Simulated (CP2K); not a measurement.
Consider 3-methoxypyridine at its PBE geometry (Å).

```xyz
15

C    -2.4646   -0.5484   -0.0808
O    -1.6492    0.6282   -0.1709
C    -0.2933    0.4584   -0.0733
C     0.3653   -0.7629    0.1025
C     1.7618   -0.7462    0.1870
C     2.4375    0.4686    0.0951
N     1.8076    1.6495   -0.0767
C     0.4761    1.6353   -0.1591
H    -2.2366   -1.2543   -0.8951
H    -2.3329   -1.0508    0.8902
H    -3.4985   -0.2012   -0.1756
H    -0.1802   -1.7018    0.1734
H     2.3149   -1.6755    0.3226
H     3.5266    0.5094    0.1603
H    -0.0344    2.5917   -0.2995
```

Method: CP2K XAS_TDP, all-electron GAPW, PBEh(45%), aug-cc-pVDZ, TDA, no relativity.

Where do the N K-edge lines lie, and how strong are they?

Leading lines: N7 394.78 eV. The leading line of an atom is its first one with 35 % of the strongest within 2.5 eV of its lowest line over the strength cut. 

The first six lines of each atom computed with a strength over 0.0015:

```
              atom  energy (eV)  states  strength, one atom
N7 (bonded to 2 C)       394.78       1              0.0528
                         401.69       1              0.0022
                         402.10       1              0.0048
                         402.17       1              0.0025
                         402.42       1              0.0021
                         402.54       1              0.0029
```

Lines are vertical, at one geometry, with no vibrational structure. Without a correction of the core level, line positions, and the gaps between valence and Rydberg lines, follow the share of exact exchange. At this level such K lines come out 3 to 6 eV under measured ones. These values hold no scalar relativity, about 0.2 eV for N 1s. Rydberg lines, and the discretised continuum above threshold, depend on the basis and the box.

Measured cost: 3.1 min on 2 threads of Arm Neoverse V1, shared host (CP2K, core-level spectrum, PBEh(45%), all-electron, C6H7NO, 15 atoms, basis aug-cc-pVDZ).

[Banner, clock and machine lines of the logs are left out without a mark of their own.]

[Logs are printed without paths, hosts, clocks, repeated set-up lines and the standing remarks that a program may print on its own settings, such as how far it seeks lower states.]

[Hosts, paths, dates, database ids (printed as entryN), source tags and the programs' standing remarks are cut or masked in the printed files.]
